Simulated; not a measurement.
## Dielectric response of LiF (001) films

Aim: the electronic and static ε of rocksalt LiF (001) from films of several thicknesses in a field.

Program: an electronic-structure code. Level of theory: plane-wave DFT, PBEsol, built-in PAW (set soft_1); PAW set soft_1, in the first sound run; inputs show where later runs differ. Results are calculated unless marked as measured.

**1. Starting point**

The cell holds 6 atoms: 3 Li and 3 F. Cell: a = 2.850 Å, b = 2.850 Å, c = 22.030 Å, α = 90.0°, β = 90.0°, γ = 90.0°. It derives from LiF (rocksalt LiF). Vacuum lies along c.

Structure file:

```cif
data_structure
_symmetry_space_group_name_H-M 'P 1'
_symmetry_Int_Tables_number 1
_cell_length_a 2.8496
_cell_length_b 2.8496
_cell_length_c 22.0300
_cell_angle_alpha 90.000
_cell_angle_beta 90.000
_cell_angle_gamma 90.000
_cell_volume 178.89
loop_
_atom_site_label
_atom_site_type_symbol
_atom_site_fract_x
_atom_site_fract_y
_atom_site_fract_z
_atom_site_occupancy
Li1 Li 0.50000 0.50000 0.40853 1
F2 F 0.00000 0.00000 0.40853 1
Li3 Li 0.00000 0.00000 0.50000 1
F4 F 0.50000 0.50000 0.50000 1
Li5 Li 0.50000 0.50000 0.59147 1
F6 F 0.00000 0.00000 0.59147 1
```

**2. Relaxation, 6 atoms, units 3**

The structure is relaxed first, because levels and dipoles at a surface follow the positions of the outer atoms.

input.yaml

```yaml
crystal:
  lattice:
    - [2.84964033, 0.0, 0.0]
    - [0.0, 2.84964033, 0.0]
    - [0.0, 0.0, 22.03]
  atoms:
    - { symbol: Li, position: [0.5, 0.5, 0.4085338175] }
    - { symbol: F, position: [0.0, 0.0, 0.4085338175] }
    - { symbol: Li, position: [0.0, 0.0, 0.5] }
    - { symbol: F, position: [0.5, 0.5, 0.5] }
    - { symbol: Li, position: [0.5, 0.5, 0.5914661825] }
    - { symbol: F, position: [0.0, 0.0, 0.5914661825] }
kpoints:
  mp_grid: { grid: [10, 10, 1] }
hamiltonian:
  xc: pbesol
  pseudopotentials: { kind: paw, paw: { folder: soft_1 }, xc_functional: pbe }
scf:
  occupations: { method: fixed }
  convergence: { dr2_threshold: 1.0e-09 }
efield:
  axis: 3
  dipole_correction: true
  ramp_position: 0.97
  ramp_width: 0.06
relax:
  f_tol: 0.003
  max_steps: 100
output:
  write_potential: true
  write_density: true
  volumetric_format: npy
```

Run with:

```
$ dft run input.yaml --threads 4 --pin off --max-ram 8192MiB --backend cpu --events-out ev --progress --plain --runs-dir out
```

Numbers of over 12 decimals in the logs are rounded to 6 here.

Log:

```text
Engine: dft, aarch64-unknown-linux-gnu
Pseudopotentials: kind: paw
Pseudopotential: Li, paw, valence charge 3, recommended cutoff 420 eV (normal), soft_1/Li.paw
Pseudopotential: F, paw, valence charge 7, recommended cutoff 420 eV (normal), soft_1/F.paw
Functional definition: PBEsol
  exchange = pbesol_x
  correlation = pbesol_c
Crystal: 6 atoms, lattice volume = 178.894 Å³
Basis set: ecut = 420 eV, 3509 PW (Γ), exchange–correlation on 40×40×300 points (8 copies of the dense FFT grid, shifted against one another)
Bands: 21, of which v1, the nominal top of the filled ones, is band 15 counted from 1 (14 counted from 0)
Symmetry: 8 space group operations
k-points: 21 of 100
Non-local potential: Li, projectors of the file, l = 0: 3, l = 1: 2, l = 2: 1
Non-local potential: F, projectors of the file, l = 0: 2, l = 1: 2, l = 2: 1
PAW form: soft (Blöchl's): semilocal exchange-correlation on the pseudo side does not see the compensation charge
PAW frozen core: F, regenerated for the run's functional, and the local potential with it (the file was generated under x = pbe(κ = 0.804, μ = 0.219515), c = pbe(β = 0.066725))
PAW one-centre angular grid: Li, 110 points (default); XC on 64 Gauss nodes
PAW one-centre angular grid: F, 110 points (default); XC on 64 Gauss nodes
Initial density: superposition of atomic densities (neutral atoms: chi_scale 0, normalization atom)
Initial wavefunctions: pseudopotential atomic-orbital guess
Functional: x = pbesol(κ = 0.804, μ = 0.123457), c = pbesol(β = 0.046)
SCF iter   1: F=—  HF=-3021.641135 eV  |F-HF|=—  |Δ(HF+E_count)|=         —  Δρ=5.63e-2  dr2=6.64e0  ethr=3.10e-3  p=0.000 e·Å  D=7.47e-14 V/Å  ΔV_dip=-0.00 eV  dr2_dipole=1.13e-9  V_vac-E_F(+/−)=15.41/15.41 eV  ⟨swp⟩=5.5  Hψ=2024  notcnv=0  defer=80
efield: sawtooth ramp at fractional position 0.9700 (set: `efield.ramp_position`, or a place that a band, a saddle search or an elastic batch's reference lends), width 0.0600; the density the first Hamiltonian is built on has a dipole p = 0.000 e·Å; the dipole correction subtracts the counter field D = 7.47e-14 V/Å, which shifts the + side's vacuum level by -0.00 eV against the − side's; the planar-averaged density in the ramp window peaks in size at 7.7e-7 e/Å³
preconditioner: auto → none  [insulator: Δε(μ)=10.059 eV  Ē_g=19.855 eV  n_scr=14 (ndim 8)  ℏωp=13.6 eV  f_vac=0.617  ε∞_Penn≈1.5]
SCF iter   2: F=—  HF=-3019.561060 eV  |F-HF|=—  |Δ(HF+E_count)|=    2.08e0  Δρ=3.74e-2  dr2=1.03e0  ethr=3.10e-3  p=0.000 e·Å  D=2.39e-5 V/Å  ΔV_dip=-0.00 eV  dr2_dipole=1.27e-9  V_vac-E_F(+/−)=8.62/8.62 eV  ⟨swp⟩=3.7  Hψ=1166  notcnv=0  defer=72  κ⁻¹=1.0e0(r=1)
density mixer auto → broyden: gapped, with few screened modes (density of states about μ 0.00 of a free-electron gas's, 14 screened modes)
SCF iter   3: F=—  HF=-3019.291479 eV  |F-HF|=—  |Δ(HF+E_count)|=   2.70e-1  Δρ=6.99e-3  dr2=1.06e-1  ethr=3.10e-3  p=0.000 e·Å  D=4.37e-6 V/Å  ΔV_dip=-0.00 eV  dr2_dipole=1.62e-12  V_vac-E_F(+/−)=8.59/8.59 eV  ⟨swp⟩=2.0  Hψ=705  notcnv=0  defer=65  κ⁻¹=1.8e-2(r=2)
SCF iter   4: F=—  HF=-3019.288890 eV  |F-HF|=—  |Δ(HF+E_count)|=   2.59e-3  Δρ=2.27e-3  dr2=5.49e-3  ethr=3.52e-4  p=0.000 e·Å  D=1.27e-6 V/Å  ΔV_dip=-0.00 eV  dr2_dipole=3.84e-12  V_vac-E_F(+/−)=7.40/7.40 eV  ⟨swp⟩=3.2  Hψ=846  notcnv=0  defer=79  κ⁻¹=1.7e-3(r=3)
SCF iter   5: F=—  HF=-3019.289970 eV  |F-HF|=—  |Δ(HF+E_count)|=   1.08e-3  Δρ=9.04e-4  dr2=7.88e-4  ethr=1.83e-5  p=-0.000 e·Å  D=-4.39e-7 V/Å  ΔV_dip=0.00 eV  dr2_dipole=7.26e-13  V_vac-E_F(+/−)=7.30/7.30 eV  ⟨swp⟩=2.9  Hψ=735  notcnv=0  defer=84  κ⁻¹=4.7e-4(r=4)
SCF iter   6: F=—  HF=-3019.289947 eV  |F-HF|=—  |Δ(HF+E_count)|=   2.26e-5  Δρ=2.23e-4  dr2=3.56e-5  ethr=2.63e-6  p=-0.000 e·Å  D=-1.33e-7 V/Å  ΔV_dip=0.00 eV  dr2_dipole=2.07e-14  V_vac-E_F(+/−)=7.28/7.28 eV  ⟨swp⟩=2.1  Hψ=700  notcnv=0  defer=84  κ⁻¹=5.5e-6(r=5)
SCF iter   7: F=—  HF=-3019.289983 eV  |F-HF|=—  |Δ(HF+E_count)|=   3.63e-5  Δρ=5.18e-5  dr2=4.90e-6  ethr=1.19e-7  p=0.000 e·Å  D=1.43e-8 V/Å  ΔV_dip=-0.00 eV  dr2_dipole=1.22e-15  V_vac-E_F(+/−)=7.27/7.27 eV  ⟨swp⟩=2.0  Hψ=700  notcnv=0  defer=84  κ⁻¹=9.6e-8(r=6)
SCF iter   8: F=—  HF=-3019.289980 eV  |F-HF|=—  |Δ(HF+E_count)|=   3.50e-6  Δρ=2.45e-5  dr2=1.31e-6  ethr=1.63e-8  p=0.000 e·Å  D=6.34e-9 V/Å  ΔV_dip=-0.00 eV  dr2_dipole=6.15e-17  V_vac-E_F(+/−)=7.28/7.28 eV  ⟨swp⟩=2.2  Hψ=668  notcnv=0  defer=71  κ⁻¹=1.3e-8(r=7)
SCF iter   9: F=—  HF=-3019.289981 eV  |F-HF|=—  |Δ(HF+E_count)|=   1.02e-6  Δρ=3.53e-6  dr2=3.28e-8  ethr=4.37e-9  p=-0.000 e·Å  D=-1.23e-8 V/Å  ΔV_dip=0.00 eV  dr2_dipole=2.26e-17  V_vac-E_F(+/−)=7.27/7.27 eV  ⟨swp⟩=2.0  Hψ=630  notcnv=0  defer=48  κ⁻¹=9.2e-11(r=8)
SCF iter  10: F=—  HF=-3019.289981 eV  |F-HF|=—  |Δ(HF+E_count)|=   8.46e-9  Δρ=1.30e-6  dr2=4.48e-9  ethr=1.09e-10  p=-0.000 e·Å  D=-4.89e-9 V/Å  ΔV_dip=0.00 eV  dr2_dipole=3.90e-16  V_vac-E_F(+/−)=7.27/7.27 eV  ⟨swp⟩=2.0  Hψ=625  notcnv=0  defer=48  κ⁻¹=1.7e-10(r=8)
SCF iter  11: F=-3019.289981 eV  HF=-3019.289981 eV  |F-HF|=3.18e-12  |Δ(HF+E_count)|=   1.63e-9  Δρ=6.50e-8  dr2=3.35e-12  ethr=3.33e-12  p=0.000 e·Å  D=8.19e-9 V/Å  ΔV_dip=-0.00 eV  dr2_dipole=3.55e-16  V_vac-E_F(+/−)=7.27/7.27 eV  ⟨swp⟩=7.9  Hψ=2261  notcnv=0
SCF 1 converged in 11 iterations: F = -3019.289981 eV  dr2 = 3.35e-12
  greatest PAW one-centre occupation: 1.000 electrons in one spin orbital (limit 2), on the Li atom at site 2 (counted from 0), in its partial waves of l = 0
relax step   1: F+E_penalty+E_count = -3019.28998070 eV  Δ(F+E_penalty+E_count) = +0.000e0 eV  max|allowed force component| = 3.367e-1 eV/Å  Δτ_max = 0.0000 Å  (11 SCF iters, accepted)
Initial density: handed on by an earlier stage of this run
Initial wavefunctions: those handed on with the density
iter 1 solved again at ethr=1.65e-5 eV; its pass at ethr=3.10e-3 eV (dr2=4.94e-3 eV) is discarded
SCF iter   1: F=—  HF=-3019.308571 eV  |F-HF|=—  |Δ(HF+E_count)|=         —  Δρ=6.62e-4  dr2=4.93e-3  ethr=1.65e-5  p=0.000 e·Å  D=8.19e-9 V/Å  ΔV_dip=-0.00 eV  dr2_dipole=4.24e-13  V_vac-E_F(+/−)=7.30/7.30 eV  ⟨swp⟩=2.4  Hψ=1663  notcnv=0  defer=84
efield: sawtooth ramp at fractional position 0.9700 (set: `efield.ramp_position`, or a place that a band, a saddle search or an elastic batch's reference lends), width 0.0600; the density the first Hamiltonian is built on has a dipole p = 0.000 e·Å; the dipole correction subtracts the counter field D = 8.19e-9 V/Å, which shifts the + side's vacuum level by -0.00 eV against the − side's; the planar-averaged density in the ramp window peaks in size at 1.5e-7 e/Å³
[...]
density mixer auto → broyden: gapped, with few screened modes (density of states about μ 0.00 of a free-electron gas's, 14 screened modes)
SCF iter   3: F=—  HF=-3019.311113 eV  |F-HF|=—  |Δ(HF+E_count)|=   1.66e-4  Δρ=1.01e-4  dr2=1.03e-5  ethr=5.25e-7  p=-0.000 e·Å  D=-4.55e-8 V/Å  ΔV_dip=0.00 eV  dr2_dipole=1.53e-14  V_vac-E_F(+/−)=7.66/7.66 eV  ⟨swp⟩=3.9  Hψ=743  notcnv=0  defer=84  κ⁻¹=1.8e-1(r=2)
SCF iter   4: F=—  HF=-3019.311120 eV  |F-HF|=—  |Δ(HF+E_count)|=   6.67e-6  Δρ=2.92e-5  dr2=8.90e-7  ethr=3.43e-8  p=0.000 e·Å  D=5.04e-8 V/Å  ΔV_dip=-0.00 eV  dr2_dipole=4.48e-15  V_vac-E_F(+/−)=7.66/7.66 eV  ⟨swp⟩=2.9  Hψ=716  notcnv=0  defer=84  κ⁻¹=1.5e-2(r=3)
SCF iter   5: F=—  HF=-3019.311120 eV  |F-HF|=—  |Δ(HF+E_count)|=   6.65e-7  Δρ=8.61e-6  dr2=6.18e-8  ethr=2.97e-9  p=0.000 e·Å  D=6.32e-9 V/Å  ΔV_dip=-0.00 eV  dr2_dipole=1.47e-16  V_vac-E_F(+/−)=7.66/7.66 eV  ⟨swp⟩=2.1  Hψ=627  notcnv=0  defer=79  κ⁻¹=7.5e-4(r=4)
SCF iter   6: F=—  HF=-3019.311120 eV  |F-HF|=—  |Δ(HF+E_count)|=   3.58e-8  Δρ=3.23e-6  dr2=8.67e-9  ethr=2.06e-10  p=0.000 e·Å  D=1.29e-8 V/Å  ΔV_dip=-0.00 eV  dr2_dipole=1.54e-15  V_vac-E_F(+/−)=7.66/7.66 eV  ⟨swp⟩=2.0  Hψ=647  notcnv=0  defer=80  κ⁻¹=1.5e-4(r=5)
SCF iter   7: F=-3019.311120 eV  HF=-3019.311120 eV  |F-HF|=4.59e-10  |Δ(HF+E_count)|=   3.12e-9  Δρ=1.04e-6  dr2=5.25e-10  ethr=3.33e-12  p=-0.000 e·Å  D=-1.06e-8 V/Å  ΔV_dip=0.00 eV  dr2_dipole=2.41e-16  V_vac-E_F(+/−)=7.66/7.66 eV  ⟨swp⟩=6.0  Hψ=2511  notcnv=0
SCF 3 converged in 7 iterations: F = -3019.311120 eV  dr2 = 5.25e-10
relax step   3: F+E_penalty+E_count = -3019.31112031 eV  Δ(F+E_penalty+E_count) = -4.103e-3 eV  max|allowed force component| = 3.044e-2 eV/Å  Δτ_max = 0.0262 Å  (7 SCF iters, accepted)
[...]
relax step   4: F+E_penalty+E_count = -3019.31177237 eV  Δ(F+E_penalty+E_count) = -6.521e-4 eV  max|allowed force component| = 6.681e-3 eV/Å  Δτ_max = 0.0127 Å  (7 SCF iters, accepted)
SCF iter   1: F=—  HF=-3019.311792 eV  |F-HF|=—  |Δ(HF+E_count)|=         —  Δρ=7.95e-5  dr2=2.81e-5  ethr=5.21e-7  p=0.000 e·Å  D=3.13e-8 V/Å  ΔV_dip=-0.00 eV  dr2_dipole=1.56e-15  V_vac-E_F(+/−)=7.67/7.67 eV  ⟨swp⟩=2.1  Hψ=1020  notcnv=0  defer=81
efield: sawtooth ramp at fractional position 0.9700 (set: `efield.ramp_position`, or a place that a band, a saddle search or an elastic batch's reference lends), width 0.0600; the density the first Hamiltonian is built on has a dipole p = 0.000 e·Å; the dipole correction subtracts the counter field D = 3.13e-8 V/Å, which shifts the + side's vacuum level by -0.00 eV against the − side's; the planar-averaged density in the ramp window peaks in size at 3.3e-7 e/Å³
preconditioner: auto → none  [insulator: Δε(μ)=6.956 eV  Ē_g=16.484 eV  n_scr=14 (ndim 8)  ℏωp=13.6 eV  f_vac=0.690  ε∞_Penn≈1.7]
SCF iter   2: F=—  HF=-3019.311782 eV  |F-HF|=—  |Δ(HF+E_count)|=   9.81e-6  Δρ=2.23e-5  dr2=6.82e-7  ethr=9.35e-8  p=0.000 e·Å  D=5.94e-8 V/Å  ΔV_dip=-0.00 eV  dr2_dipole=6.25e-18  V_vac-E_F(+/−)=7.66/7.66 eV  ⟨swp⟩=2.0  Hψ=771  notcnv=0  defer=59  κ⁻¹=1.0e0(r=1)
density mixer auto → broyden: gapped, with few screened modes (density of states about μ 0.00 of a free-electron gas's, 14 screened modes)
SCF iter   3: F=—  HF=-3019.311782 eV  |F-HF|=—  |Δ(HF+E_count)|=   5.31e-7  Δρ=1.26e-5  dr2=1.64e-7  ethr=2.27e-9  p=0.000 e·Å  D=6.13e-8 V/Å  ΔV_dip=-0.00 eV  dr2_dipole=1.04e-15  V_vac-E_F(+/−)=7.66/7.66 eV  ⟨swp⟩=2.0  Hψ=663  notcnv=0  defer=34  κ⁻¹=3.0e-2(r=2)
SCF iter   4: F=—  HF=-3019.311782 eV  |F-HF|=—  |Δ(HF+E_count)|=   1.54e-8  Δρ=4.92e-6  dr2=2.50e-8  ethr=5.46e-10  p=0.000 e·Å  D=7.97e-8 V/Å  ΔV_dip=-0.00 eV  dr2_dipole=8.27e-16  V_vac-E_F(+/−)=7.66/7.66 eV  ⟨swp⟩=2.0  Hψ=655  notcnv=0  defer=34  κ⁻¹=1.7e-3(r=3)
SCF iter   5: F=-3019.311782 eV  HF=-3019.311782 eV  |F-HF|=3.55e-10  |Δ(HF+E_count)|=   2.13e-8  Δρ=9.34e-7  dr2=8.09e-10  ethr=3.33e-12  p=0.000 e·Å  D=5.22e-8 V/Å  ΔV_dip=-0.00 eV  dr2_dipole=6.80e-16  V_vac-E_F(+/−)=7.66/7.66 eV  ⟨swp⟩=6.1  Hψ=2447  notcnv=0
SCF 5 converged in 5 iterations: F = -3019.311782 eV  dr2 = 8.09e-10
relax step   5: F+E_penalty+E_count = -3019.31178174 eV  Δ(F+E_penalty+E_count) = -9.368e-6 eV  max|allowed force component| = 2.486e-4 eV/Å  Δτ_max = 0.0017 Å  (5 SCF iters, accepted)
NSCF: frozen V_eff on 21 k-points
the band table was solved once a step of the walk had ended and its energy, with any forces and stress, was formed, with the checks that follow a solve (3330 applications of the Hamiltonian). They found nothing against the state; the energy, forces and stress were not computed again (output.eigenvalues in the input reference)
WARN: The output density's exchange-correlation potential varies sharply where the density is thin. Do not read a vacuum level from v_tot or v_xc, or from such a field of the output density. On a cell that repeats whose density bears no net charge and no dipole along the vacuum's axis use v_es (v_loc + v_h of the components); under efield.dipole_correction with no amplitude use v_es + v_field, which holds any externa [...]
SCF converged after 5 iterations
Stability not checked: this state was not tested for a lower state beside it, because the mixer in use, unlike msr1, does not test its closes by its own steps (another_mixer; see scf.mixing.algorithm and scf.lower_state_search)
Free energy (F): -3019.311782 eV
Harris-Foulkes:  -3019.311782 eV  (|F-HF|=3.55e-10)
Internal energy: -3019.311782 eV  (E = F + TS)
E sigma→0 (E₀):  -3019.311782 eV
Fermi energy:    -5.299068 eV
Dipole field:    D = 0.000000 V/Å  (p = 0.000000 e·Å, saw-weighted, corrected)
Work function:   Φ+ = 7.6627 eV   Φ− = 7.6626 eV
Levels:          The Fermi level and band energies are counted from a zero that moves with the ramp; work functions are not
--- Per-component energies (eV) ---
  E_band       = -536.568162
  E_kinetic    = 644.743152
  E_local      = -22113.122766  (includes V_loc(G=0)·N_el)
  E_nonlocal   = 203.987835
  E_hartree    = 10663.515627
  E_xc         = -256.736738
  E_vxc        = -331.561499  (∫ρ·V_xc dr)
  E_paw        = -662.332750  (= ΣΔE_a)
  E_vpaw       = -267.650566  (= ΣTr[D̂ρ^β])
  E_aug_tail   = 0.003035  (compensation charges beyond the density's cutoff)
  E_efield     = 0.000000  (sawtooth field / dipole correction)
  E_vefield    = 0.000000  (∫n·V_field dr)
  E_ewald      = 8500.503496
  E_core_change = 0.127328  (= ΣΔE_core)
  E_smearing   = -0.000000  (= −TS)
  E_closure    = -0.000000  (closes the sum)
  Σ components = -3019.311782   (vs F -3019.311782, Δ=0.00e0)
--- Forces (eV/Å), atoms counted from 1 ---
  atom   1  Li     0.00000000     0.00000000     0.00020166
  atom   2  F      0.00000000     0.00000000    -0.00024819
  atom   3  Li     0.00000000     0.00000000    -0.00000027
  atom   4  F      0.00000000     0.00000000     0.00000033
  atom   5  Li     0.00000000     0.00000000    -0.00020218
  atom   6  F     -0.00000000     0.00000000     0.00024857
  max |Σ_I F_I| component: 7.68e-8 eV/Å
--- Band table (eV; the first three rows and the last of 21) ---
  k-point 0: bands = [... 11 lower, -5.5880, -5.5880, -5.3828, -5.3828, 1.6434, 1.7081, 2.5711, 3.2532, ... 2 higher]
  k-point 1: bands = [... 11 lower, -5.5614, -5.5367, -5.4917, -5.3714, 1.8298, 1.8776, 2.7575, 3.4306, ... 2 higher]
  k-point 2: bands = [... 11 lower, -5.8045, -5.4994, -5.4907, -5.3441, 2.3700, 2.3779, 3.3115, 3.9568, ... 2 higher]
  k-point 20: bands = [... 11 lower, -6.5965, -6.5147, -5.7610, -5.6501, 9.1676, 9.1839, 9.1878, 9.1878, ... 2 higher]
--- Relaxed structure (5 steps of the walk, 5 accepted, 0 SCFs on fresh bases) ---
  F+E_penalty+E_count = -3019.31178174 eV   max|allowed force component| = 2.486e-4 eV/Å
  atoms:
    - { symbol: Li, position: [0.5, 0.5, 0.411502] }
    - { symbol: F, position: [0, 0.0, 0.408663] }
    - { symbol: Li, position: [0, 0.0, 0.500000] }
    - { symbol: F, position: [0.5, 0.5, 0.500000] }
    - { symbol: Li, position: [0.5, 0.5, 0.588498] }
    - { symbol: F, position: [0, 0.0, 0.591337] }
```

It took 7.2 s on 4 threads of Arm Neoverse V2, shared host; peak memory 0.41 GiB; 26 s of CPU time.

Relaxation path:

```tsv
step	energy less that of the first step (eV)	largest force component (eV/Å)
1	0.0000	0.3367
2	-0.0170	0.1430
3	-0.0211	0.0304
4	-0.0218	0.0067
5	-0.0218	0.0002
```

The run keeps the 8 symmetry operations that it works with, so distortions that break them were not tested.

The atoms that moved most (Å):

```tsv
atom	dx	dy	dz	length
Li1	0.000	0.000	0.065	0.065
Li5	0.000	0.000	-0.065	0.065
```

Final coordinates:

```cif
data_structure
_symmetry_space_group_name_H-M 'P 1'
_symmetry_Int_Tables_number 1
_cell_length_a 2.8496
_cell_length_b 2.8496
_cell_length_c 22.0300
_cell_angle_alpha 90.000
_cell_angle_beta 90.000
_cell_angle_gamma 90.000
_cell_volume 178.89
loop_
_atom_site_label
_atom_site_type_symbol
_atom_site_fract_x
_atom_site_fract_y
_atom_site_fract_z
_atom_site_occupancy
Li1 Li 0.50000 0.50000 0.41150 1
F2 F 0.00000 0.00000 0.40866 1
Li3 Li 0.00000 0.00000 0.50000 1
F4 F 0.50000 0.50000 0.50000 1
Li5 Li 0.50000 0.50000 0.58850 1
F6 F 0.00000 0.00000 0.59134 1
```

This step gave:

```
gap on the k-mesh             : 6.942 eV
dipole along the normal       : 8.82e-8 e·Å
ionisation energy, upper face : 7.663 eV
electron affinity, upper face : 0.7203 eV
```

Running mean over 2.015 Å of the planar mean; the ramp of the sawtooth is left out. Table of electron's electrostatic potential energy less the highest filled level by z:

z (Å), electron's electrostatic potential energy less the highest filled level (eV) and a bar:
```
     2.94       7.66 ##############################
     3.38       7.66 ##############################
     3.82       7.66 ##############################
     4.26       7.66 ##############################
     4.70       7.66 ##############################
     5.14       7.66 ##############################
     5.58       7.66 ##############################
     6.02       7.66 ##############################
     6.46       7.64 ##############################
     6.90       7.59 ##############################
     7.34       7.31 #############################
     7.78       5.70 ######################
     8.22       2.77 ##########
     8.67       1.00 ###
     9.11       0.64 #
     9.55       0.46 #
     9.99       0.29 
    10.43       0.32 
    10.87       0.40 
    11.16       0.40 
    11.60       0.32 
    12.04       0.29 
    12.48       0.46 #
    12.92       0.64 #
    13.36       1.00 ###
    13.81       2.77 ##########
    14.25       5.70 ######################
    14.69       7.31 #############################
    15.13       7.59 ##############################
    15.57       7.64 ##############################
    16.01       7.66 ##############################
    16.45       7.66 ##############################
    16.89       7.66 ##############################
    17.33       7.66 ##############################
    17.77       7.66 ##############################
    18.21       7.66 ##############################
    18.65       7.66 ##############################
    19.09       7.66 ##############################
```

The relaxation took 5 steps and lowered the energy by 0.022 eV; the largest force on the free atoms ends at 2.5e-4 eV/Å.

The gap is 6.94 eV, with the valence edge 7.66 eV and the conduction edge 0.72 eV under the upper vacuum level.

(Continued in part 2 of 5.)

[Logs are printed without paths, hosts, clocks, repeated set-up lines and the standing remarks that a program may print on its own settings, such as how far it seeks lower states.]

[Hosts, paths, dates, database ids (printed as entryN), source tags and the programs' standing remarks are cut or masked in the printed files.]

[Maps of the electrostatic potential energy from the program leave out the sawtooth potential of an applied field or a dipole correction, so their vacuum need not be flat; planar profiles and work functions include it.]
